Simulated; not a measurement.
# A ladder of settings on HfO2(111) slab (54 atoms), part 2 of 2

One fixed geometry of HfO2(111) slab (54 atoms) is solved on a ladder of settings. A setting counts as converged where the r.m.s. difference of forces stays under 1 % of the r.m.s. force.

Kohn-Sham DFT, PBE, PAW (set soft_2), plane waves.

The cell: 18 Hf and 36 O. Beside vacuum, support functions can miss their usual error bounds without a warning. No spin–orbit coupling is included.

So far. Step 5 (Isolated slab (cell lengthened by the program)): Forces differ from the reference by 1.6 meV/Å r.m.s., 0.39 % of their size; the energy by -0.082 meV/atom. It took 2.1 times the reference's time (shared host, so rough). Step 6 (Functional PBEsol): Forces differ from the reference by 111 meV/Å r.m.s., 26 % of their size; the gap by -0.097 eV.

### 8. What the reference run shows (continued)

Electrostatic potential energy in the ca plane at fractional y = 0.000, with atoms of Hf and O within 0.2 Å of it. With pseudopotentials it is smooth inside the atoms' cores, unlike the true potential.

Ten even steps from '0' (-34 eV) to '9' (11 eV), each cell a mean:
```
99999999999740001671038999999820399999999999
99999999999874225888788899998887899999999999
99999999999988778999877789988778999999999999
99999999999999999998766789987667899999999999
99999999999999889998876789987667899999999999
99999999999986567899888889988788999999999999
99999999999862003785478999999864699999999999
99999999998740001660028999999810189999999999
99999999999740001661038999999820289999999999
99999999999874225787678899998876899999999999
99999999999988778998877789988778999999999999
99999999999999999998765689987667899999999999
99999999999999889998766789987678899999999999
99999999999986567899887889988888999999999999
99999999999862003785468999999853599999999999
99999999998730001661018999999810179999999999
99999999999740001672028999999830289999999999
99999999999874225788678899998887899999999999
99999999999988778898877889987778999999999999
99999999999999999998766789987667899999999999
99999999999998888998776789987678899999999999
99999999999986567899888889988888999999999999
99999999999862003785368999999853699999999999
99999999998740001660028999999710189999999999
```
Columns run along c (17.3 Å; values clipped at the 3rd and 97th percentile), rows up along a (10.8 Å). Atoms in or near the plane, at fractional coordinates: Hf at (0.33, 0.33), O at (0.46, 0.33), O at (0.71, 0.00), Hf at (0.33, 0.67), O at (0.46, 0.66), O at (0.71, 0.34), Hf at (0.33, 0.00), O at (0.46, 0.00), O at (0.71, 0.66).

Mean Löwdin charges: Hf +1.51, O -0.70 e. The largest share in the top eV of filled states is O p (93 % of the projected weight), and in the lowest eV of empty states Hf d (84 % of the projected weight). The potential stands 6.40 eV above the highest filled level over the upper face and 6.40 eV under the lower one, a reading of the ionisation potential at this level on the run's k-points.

### 9. Local order

Bonds and neighbours are counted at the geometry of the runs.

Normalised to the volume that the atoms fill. Pair distribution functions g(r), in bins of 0.2 Å:

```
r (Å)  total   O-O  O-Hf  Hf-Hf
 2.10   2.50  0.00  5.65   0.00
 2.30   2.17  0.00  4.88   0.00
 2.50   2.34  5.27  0.00   0.00
 2.70   0.05  0.11  0.00   0.00
 2.90   0.00  0.00  0.00   0.00
 3.10   0.00  0.00  0.00   0.00
 3.30   0.00  0.00  0.00   0.00
 3.50   2.38  3.51  0.00   7.35
 3.70   1.21  1.88  0.00   3.40
 3.90   0.00  0.00  0.00   0.00
 4.10   1.18  0.00  2.65   0.00
 4.30   2.45  1.11  4.39   0.00
 4.50   0.46  1.04  0.00   0.00
 4.70   0.00  0.00  0.00   0.00
 4.90   0.01  0.02  0.00   0.00
 5.10   0.71  1.06  0.00   2.16
 5.30   0.00  0.00  0.00   0.00
 5.50   1.79  0.00  4.04   0.00
 5.70   1.55  3.45  0.04   0.00
 5.90   0.00  0.00  0.00   0.00
 6.10   0.44  0.70  0.00   1.17
 6.30   1.47  2.17  0.00   4.56
 6.50   0.72  0.00  1.64   0.00
 6.70   0.59  0.00  1.34   0.00
 6.90   0.00  0.00  0.00   0.00
 7.10   0.59  0.87  0.00   1.83
 7.30   0.13  0.21  0.00   0.33
 7.50   1.73  0.46  3.44   0.00
```

Bonds by pair of elements; cutoffs follow the first minimum of g(r), held within bounds set by covalent radii, and pairs that aren't listed don't count as bonded:

```
pair A-B  cutoff (Å)  bonds  mean length (Å)  spread (Å)  shortest (Å)  B about A  A about B
    O-Hf        2.82    132             2.20       0.029          2.12       3.67       7.33
```

How many atoms have how many bonded neighbours:

```csv
element,mean,3,4,7,8
Hf,7.33,0,0,12,6
O,3.67,12,24,0,0
```

Bond angles, per cent of each kind in bins of 5°:

```
angle (°)  O-Hf-O  Hf-O-Hf
    65–70    11.4      0.0
    70–75    31.4      0.0
    75–80     0.0      0.0
    80–85     0.0      0.0
    85–90     0.0      0.0
    90–95     0.0      0.0
   95–100     0.0      0.0
  100–105     0.0      0.0
  105–110    29.5     70.6
  110–115    13.3     29.4
  115–120     0.0      0.0
  120–125     0.0      0.0
  125–130     0.0      0.0
  130–135     0.0      0.0
  135–140     0.0      0.0
  140–145     0.0      0.0
  145–150     0.0      0.0
  150–155     0.0      0.0
  155–160     0.0      0.0
  160–165     0.0      0.0
  165–170     0.0      0.0
  170–175     0.0      0.0
  175–180    14.3      0.0
```

Bond angles (no mean is given where the spread exceeds 20°):

| angle | count | mean (°) | spread (°) |
| --- | --- | --- | --- |
| O-Hf-O | 420 | - | - |
| Hf-O-Hf | 180 | 109 | 1 |

Bond length by coordination (bonds to H left out):

| element | coordination | atoms | mean bond length (Å) |
| --- | --- | --- | --- |
| Hf | 7 | 12 | 2.2 |
| Hf | 8 | 6 | 2.20 |
| O | 3 | 12 | 2.20 |
| O | 4 | 24 | 2.20 |

Counting bonds as in the table, 67 % of Hf atoms have 7 and 67 % of O atoms have 4 bonded neighbours.

Local excerpt of 16 atoms (numbers count through the whole input) about O20, whose charge lies farthest from its element's mean; x, y, z are measured from there.

```
atom      x      y     z  distance (Å)  bonds  Löwdin charge (e)     Fx     Fy  Fz (eV/Å)
 O20   0.00   0.00  0.00          0.00      3              -0.75   0.21   0.03      -0.64
Hf19   1.77  -1.05  0.74          2.18      7               1.53  -0.01   0.67       0.88
 Hf1  -1.80  -1.07  0.75          2.22      7               1.52   0.23   0.59       0.55
Hf28  -0.01   2.11  0.75          2.24      7               1.53   0.22  -0.51       0.98
  O3  -1.77   1.01  1.49          2.52      4              -0.70  -0.59   0.62       0.07
 O12   0.01  -2.07  1.49          2.55      4              -0.68  -0.06  -0.16       0.22
 O21   1.78   1.05  1.52          2.57      4              -0.70   0.07   0.03      -0.17
 O29   1.81  -3.05  0.04          3.55      3              -0.73  -0.11  -0.61      -0.88
 O11  -1.79  -3.09  0.01          3.57      3              -0.74   0.17  -0.51      -0.72
  O5  -1.77  -1.04  2.92          3.57      4              -0.68  -0.24  -0.09       0.17
 O47   1.80   3.10  0.01          3.59      3              -0.74  -0.04   0.19      -0.58
  O2  -3.59  -0.02  0.00          3.59      3              -0.75  -0.14   0.45      -0.63
 O23   1.81  -1.03  2.93          3.60      4              -0.67  -0.21  -0.13      -0.04
 O32  -0.03   2.10  2.92          3.60      4              -0.67   0.32  -0.11      -0.19
 O38   3.60   0.01  0.02          3.60      3              -0.74   0.02   0.15      -0.64
 O29  -1.79   3.17  0.04          3.64      3              -0.73  -0.11  -0.61      -0.88
```

The column of bonds counts only the pairs O-Hf within 2.82 Å; other neighbours, such as metal atoms beside each other in a compound, aren't counted, and periodic images can show an atom twice.

### 10. Summary of results

```
free energy per atom                             : -5620.3254 eV/atom
r.m.s. force component                           : 0.4242 eV/Å
gap (highest filled to lowest empty level) : 4.118 eV
potential in mid-vacuum, over the Fermi level    : 6.399 eV
wall time of the 5 DFT runs                      : 9.1 min
```

**Reading.** Tightening the reference moves its forces by 0.39 % with cutting off the images along the normal, within the tolerance. No finished run tests a higher cutoff or a denser k-mesh on its own, so convergence there is open. Of the other numerical variants, support functions low (0.29 %) stays within 1 % of the reference. Among the changes of functional, dispersion, potentials or spin set against this reference, functional PBEsol moves the forces most, by 111 meV/Å r.m.s. (26 %). At 54 atoms the run with support functions low takes roughly 4.7 times the time of plane waves (whose run also made extra analyses, so the like-for-like ratio is larger), in 15 SCF cycles against 10. Differences between support functions and plane waves include what basis error the plane-wave run still has.

Between filled and empty levels lie 4.12 eV on the run's k-points; the mesh holds the band edges only if they fold onto it, so the gap at this level can be narrower or closed, and states at the surface or the caps may set it. The potential stands 6.40 eV above the highest filled level over the upper face and 6.40 eV under the lower one, a reading of the ionisation potential at this level on the run's k-points. Counting bonds as in the table, 67 % of Hf atoms have 7 and 67 % of O atoms have 4 bonded neighbours.

Caveats: The geometry was built by rule, was displaced at random and isn't relaxed at this level: its force components are 0.42 eV/Å r.m.s.

Measured cost of this study's runs, whether or not they are used above (HfO2, 54 atoms, k-mesh 1×2×1, cutoff 420 eV), all on 4 threads of Arm Neoverse V2, shared host:

| run | level | runs | wall time |
| --- | --- | --- | --- |
| SCF and DOS | PBE | 2 | 58 s to 2 min each |
| SCF | PBE, low-accuracy support functions | 1 | 4.6 min |
| SCF and DOS | RPBE | 1 | 48 s |
| SCF and DOS | PBEsol | 1 | 46 s |

[Logs are printed without paths, hosts, clocks, repeated set-up lines and the standing remarks that a program may print on its own settings, such as how far it seeks lower states.]

[Hosts, paths, dates, database ids (printed as entryN), source tags and the programs' standing remarks are cut or masked in the printed files.]
